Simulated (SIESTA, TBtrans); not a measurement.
# Transport through 6 layers of VN(001) between V(100) leads (relaxed at zero bias, lead layers held), part 3 of 3

Aim: how much does the transmission of 6 layers of VN(001) between V(100) leads (relaxed at zero bias, lead layers held) hang on the level of theory, and what does each level cost? The current runs along the third cell vector; the first and last atoms are layers of the leads.

SIESTA 5.4.2 and TBtrans 5.4.2; PBE, numerical atomic orbitals (DZP), PseudoDojo norm-conserving files converted to PSML; other levels are named step by step (the session's first sound run).

So far, conductance (G₀): step 5 (transmission at zero bias, case PBE, DZP, periodic) 0.324. Also open channels of the lead: step 5 2.54.

## 6. The junction at zero bias, case basis SZP

This step: PBE, numerical atomic orbitals (SZP), PseudoDojo norm-conserving files converted to PSML; periodic run of the junction (SIESTA 5.4.2).

Changed here: basis SZP. A smaller basis is cheaper as a rule and a larger one more complete; the conductance shows what that is worth. The electrode was run again at this level first.

Input file DEV.fdf:

```
SystemLabel DEV
NumberOfAtoms 28
NumberOfSpecies 2
%block ChemicalSpeciesLabel
  1 23 V
  2 7 N
%endblock ChemicalSpeciesLabel
LatticeConstant 1.0 Ang
%block LatticeVectors
  2.990000 0.000000 0.000000
  0.000000 2.990000 0.000000
  0.000000 0.000000 36.775000
%endblock LatticeVectors
AtomicCoordinatesFormat Ang
%block AtomicCoordinatesAndAtomicSpecies
  0.000000 0.000000 0.747500 1
  1.495000 1.495000 2.242500 1
  0.000000 0.000000 3.737500 1
  1.495000 1.495000 5.232500 1
  0.000000 0.000000 6.727500 1
  1.495000 1.495000 8.222500 1
  -0.000000 -0.000000 9.762064 1
  1.495000 1.495000 11.251596 1
  1.495000 1.495000 13.160604 2
  -0.000000 0.000000 13.270366 1
  0.000000 0.000000 15.282459 2
  1.495000 1.495000 15.174716 1
  1.495000 1.495000 17.299081 2
  -0.000000 0.000000 17.450939 1
  -0.000000 -0.000000 19.476011 2
  1.495000 1.495000 19.323991 1
  1.495000 1.495000 21.492751 2
  0.000000 -0.000000 21.600339 1
  0.000000 -0.000000 23.614411 2
  1.495000 1.495000 23.504413 1
  -0.000000 0.000000 25.522887 1
  1.495000 1.495000 27.012729 1
  0.000000 0.000000 28.552500 1
  1.495000 1.495000 30.047500 1
  0.000000 0.000000 31.542500 1
  1.495000 1.495000 33.037500 1
  0.000000 0.000000 34.532500 1
  1.495000 1.495000 36.027500 1
%endblock AtomicCoordinatesAndAtomicSpecies
XC.Functional GGA
XC.Authors PBE
PAO.BasisSize SZP
PAO.EnergyShift 0.01 Ry
PAO.SplitNorm 0.15
Mesh.Cutoff 300 Ry
ElectronicTemperature 300 K
Spin non-polarized
MaxSCFIterations 200
SCF.MustConverge true
SCF.DM.Tolerance 0.0001
SCF.H.Tolerance 0.001 eV
SCF.Mixer.Method Pulay
SCF.Mixer.Weight 0.05
SCF.Mixer.History 10
WriteMullikenPop 1
%block kgrid.MonkhorstPack
  10 0 0 0.0
  0 10 0 0.0
  0 0 2 0.0
%endblock kgrid.MonkhorstPack
%block TS.Elecs
  Left
  Right
%endblock TS.Elecs
%block TS.Elec.Left
  HS ELEC.TSHS
  DM-init bulk
  chemical-potential Left
  semi-inf-direction -A3
  electrode-position 1
  bulk true
  Eta 0.0001 eV
  Out-of-core true
  tbt.Out-of-core false
%endblock TS.Elec.Left
%block TS.Elec.Right
  HS ELEC.TSHS
  DM-init bulk
  chemical-potential Right
  semi-inf-direction +A3
  electrode-position end -1
  bulk true
  Eta 0.0001 eV
  Out-of-core true
  tbt.Out-of-core false
%endblock TS.Elec.Right
%block TS.ChemPots
  Left
  Right
%endblock TS.ChemPots
%block TS.ChemPot.Left
  mu V/2
  contour.eq
    begin
      C-Left
      T-Left
    end
%endblock TS.ChemPot.Left
%block TS.Contour.C-Left
  part circle
  from -90.0 eV + V/2 to -10 kT + V/2
  points 40
  method g-legendre
%endblock TS.Contour.C-Left
%block TS.Contour.T-Left
  part tail
  from prev to inf
  points 10
  method g-fermi
%endblock TS.Contour.T-Left
%block TS.ChemPot.Right
  mu -V/2
  contour.eq
    begin
      C-Right
      T-Right
    end
%endblock TS.ChemPot.Right
%block TS.Contour.C-Right
  part circle
  from -90.0 eV - V/2 to -10 kT - V/2
  points 40
  method g-legendre
%endblock TS.Contour.C-Right
%block TS.Contour.T-Right
  part tail
  from prev to inf
  points 10
  method g-fermi
%endblock TS.Contour.T-Right
TS.Elecs.Neglect.Principal true
TS.Contours.Eq.Pole 2.5 eV
%block TS.Contours.nEq
  neq
%endblock TS.Contours.nEq
%block TS.Contour.nEq.neq
  part line
  from -|V|/2 - 5 kT to |V|/2 + 5 kT
  delta 0.02 eV
  method mid-rule
%endblock TS.Contour.nEq.neq
Diag.ParallelOverK true
SaveElectrostaticPotential true
DM.UseSaveDM true
SolutionMethod diagon
TS.HS.Save true
```

The run is started by

```
$ OMP_NUM_THREADS=1 mpirun -n 4 siesta DEV.fdf > szp.scf0.out
```

The log of the run:

```text
[...]
initatomlists: Number of atoms, orbitals, and projectors:     28   340   444
siesta: k-grid: Number of k-points = 116
Attempting to read DM from file... Failed...
InitMesh: MESH = 32 x 32 x 384 = 393216
[...]
iscf     Eharris(eV)        E_KS(eV)     FreeEng(eV)     dDmax    Ef(eV) dHmax(eV)
[...]
scf:   54   -45867.676755   -45867.676756   -45867.751208  0.000019 -5.710619  0.001486
   scf:   55   -45867.676757   -45867.676756   -45867.751208  0.000008 -5.710621  0.001654
   scf:   56   -45867.676757   -45867.676757   -45867.751208  0.000009 -5.710634  0.001016
   scf:   57   -45867.676757   -45867.676757   -45867.751208  0.000010 -5.710643  0.000564
[...]
SCF Convergence by DM+H criterion
max |DM_out - DM_in|         :     0.0000104446
max |H_out - H_in|      (eV) :     0.0005642661
SCF cycle converged after 57 iterations
siesta:         Total =  -45867.676757
siesta:         Fermi =      -5.710643
Job completed
```

Run time: 9.5 min. Hardware: 4 MPI ranks of Arm Neoverse N1, shared host; peak memory 1.1 GiB.

This step gave:

| Property | Result |
| --- | --- |
| free energy | -45867.7512 eV |
| Fermi energy | -5.711 eV |
| orbitals | 340 |
| lead step | 0.01903 eV |

Counted from each run's Fermi level, the end layer's on-site energies lie 0.019 eV from those of the bulk electrode, a small step on average.

## 7. T(E) at 0 V, case basis SZP

This step: PBE, numerical atomic orbitals (SZP), PseudoDojo norm-conserving files converted to PSML; Hamiltonian of the periodic cell between leads' self-energies (TBtrans 5.4.2).

Input file TBT.fdf:

```
TS.Voltage 0 eV
TBT.HS DEV.TSHS
%block TBT.k
  18 0 0 0.0
  0 18 0 0.0
  0 0 1 0.0
%endblock TBT.k
%block TBT.Contour.line
  from -1.02 eV to 1.02 eV
  delta 0.04 eV
  method mid-rule
%endblock TBT.Contour.line
TBT.T.Bulk true
TBT.DOS.Gf true
TBT.T.Eig 0
TBT.Elecs.Eta 0.0001 eV
%include DEV.fdf
```

The run is started by

```
$ OMP_NUM_THREADS=1 mpirun -n 4 tbtrans TBT.fdf > szp.tbt0.out
```

The log of the run:

```text
[set-up: chosen lines alone; mixer, timer, moment and ruler lines and repeats of a warning are left out throughout]
                           *  WELCOME TO TBtrans  *
reinit: Reading from file TBT.fdf
reinit: System Label: DEV
tbt: Number of transport k-points = 164
tbt: Electronic temperature (reference)             =  300.0000 K
tbt: No applied bias
tbt:           >> Electrodes <<
tbt: >> Left
tbt:   Chemical shift                               =    0.000000 eV
tbt:   Electronic temperature                       =  300.000000 K
[...]
tbt:   Chemical shift                               =    0.000000 eV
tbt:   Electronic temperature                       =  300.000000 K
tbt:   Electrode self-energy imaginary Eta          =  0.1000E-03 eV
ts:              >> TBtrans contour <<
 Left principal cell is perfect!
 Right principal cell is perfect!
Region (16): [A]-device
  [ 7 -- 22 ]
  [ 1 -- 6 ]
  [ 23 -- 28 ]
  [ 18 -- 22 ]
Region (3): [TRI] device region
tbt: [memory] sum of electrode and sparse: 8.770 MB
tbt: Estimated file size of DEV.TBT.nc: 10.955 MB
[...]
Currents (ensure entire Fermi function window):
Left -> Right, V [V] / I [A]:  0.00000     V /  0.00000     A
Left -> Right, V [V] / P [W]:  0.00000     V /  0.00000     W
```

It took 3.1 min on 4 MPI ranks; peak memory 0.21 GiB.

Numbers from this step:

- transmission at the Fermi level: 0.2892
- open channels of the lead: 2.562
- conductance: 0.3064 G₀
- conductance per area: 2.66e14 S/m²

One spin. Transmission against energy, zero at the Fermi level:

energy (eV), transmission and a bar from the least value:
```
   -1.000      0.298 #####################
   -0.920      0.307 ######################
   -0.800      0.322 #######################
   -0.720      0.345 #########################
   -0.600      0.344 #########################
   -0.520      0.273 ##################
   -0.440      0.279 ###################
   -0.320      0.313 ######################
   -0.240      0.315 ######################
   -0.160      0.330 ########################
   -0.120      0.347 ##########################
   -0.040      0.261 #################
    0.000      0.289 ####################
    0.040      0.352 ##########################
    0.080      0.389 ##############################
    0.160      0.328 ########################
    0.240      0.341 #########################
    0.280      0.372 ############################
    0.320      0.320 #######################
    0.360      0.365 ############################
    0.440      0.244 ###############
    0.520      0.154 ######
    0.600      0.170 #######
    0.720      0.140 ####
    0.800      0.098 
    0.920      0.174 ########
    1.000      0.183 #########
```

The conductance is 0.306 G0, 5.4 % under that of the case PBE, DZP, periodic. The layers next to the electrodes carry up to 3.0 times the density of states of their neighbours, as a mean over the energy window, which a clean join to the bulk electrodes would not give, so these densities of states aren't the junction's own. In two junctions of this kind that were run again with their own Hamiltonian in the electrode layers, the excess vanished and the conductance moved by 4 and 5 % (one of them with a smaller broadening too); single k-points can move more. Per area that is a resistance of 0.00377 Ω µm², or 3.31 fΩ m² once the contact resistance of the lead's 2.504 channels (thermal mean) is taken off.

## 8. Levels compared

This step: transmission of one junction over levels of basis, functional and code, with cost (SIESTA post-processed).

The levels are set side by side. They share one geometry, unless a row names other leads, so they differ by the settings that each row names.

Times from shared hosts. Ladder, by row:

```
             level  program  T at E_F, sum over listed spins  conductance (G0)  r.m.s. of T(E) from the first row  core-minutes, all zero-bias steps
PBE, DZP, periodic  TBtrans                           0.3376            0.3239                                  0                              118.4
         basis SZP  TBtrans                           0.2892            0.3064                             0.0362                              52.14
```

1e-10 stands for smaller values and for energies where a level's lead has no channel. Table of transmission by energy, zero at the Fermi level:

```
energy (eV)  PBE, DZP, periodic  basis SZP
     -1.000               0.265      0.298
     -0.920               0.286      0.307
     -0.800               0.299      0.322
     -0.720               0.291      0.345
     -0.640               0.341      0.342
     -0.600               0.290      0.344
     -0.520               0.265      0.273
     -0.440               0.285      0.279
     -0.320               0.236      0.313
     -0.240               0.272      0.315
     -0.160               0.327      0.330
     -0.040               0.276      0.261
      0.000               0.338      0.289
      0.040               0.354      0.352
      0.080               0.379      0.389
      0.160               0.304      0.328
      0.240               0.367      0.341
      0.320               0.290      0.320
      0.360               0.319      0.365
      0.440               0.219      0.244
      0.520               0.164      0.154
      0.600               0.214      0.170
      0.720               0.181      0.140
      0.800               0.177     0.0978
      0.920               0.186      0.174
      1.000               0.196      0.183
```

## 9. Outcome

```json
{"conductance, PBE, DZP, periodic": "0.324 G₀", "conductance, basis SZP": "0.306 G₀", "largest force component left on a free atom in the relaxation shown, at its settings": "0.0850 eV/Å"}
```

In words: The conductance is 0.324 G0 by PBE, DZP, periodic and spans 0.306 (basis SZP) to 0.324 G0 (PBE, DZP, periodic) over the 2 levels of the ladder counted here; side tests aren't counted. So the choice hardly matters here. In the case PBE, DZP, periodic the junction passes 13 % of what the lead's channels allow. Among rungs that give a conductance the cost spans 52 to 118 core-minutes on shared hosts, where costs within about 30 % count as alike and the number of cycles enters too; among the ladder's rungs the cheapest within 10 % of the conductance by PBE, DZP, periodic is basis SZP, a match at the Fermi level that need not hold over the whole curve. In the case basis SZP T(E) doesn't run one way near the Fermi level; it lies from 0.26 to 0.39 within 0.08 eV. The transverse mesh and the energy step were not refined, so the conductance is not shown to be converged. The join to the bulk electrodes is poor in 1 of the transmission runs shown, as the density of states beside them shows, so differences of a few per cent between cases aren't significant. The film is strained to the lead's lattice, with one termination and registry. Of the session's 8 records, 1 is not shown: repeated electrode runs and relaxations, cycles of the same form as earlier ones, some side tests of settings, or summaries that rest on unsound runs.

[Logs are printed without paths, hosts, clocks, repeated set-up lines and the standing remarks that a program may print on its own settings, such as how far it seeks lower states.]

[Hosts, paths, dates, database ids (printed as entryN), source tags and the programs' standing remarks are cut or masked in the printed files.]

[The hand estimate by Mott's formula is printed only where it lies within 25 % of the full integral.]
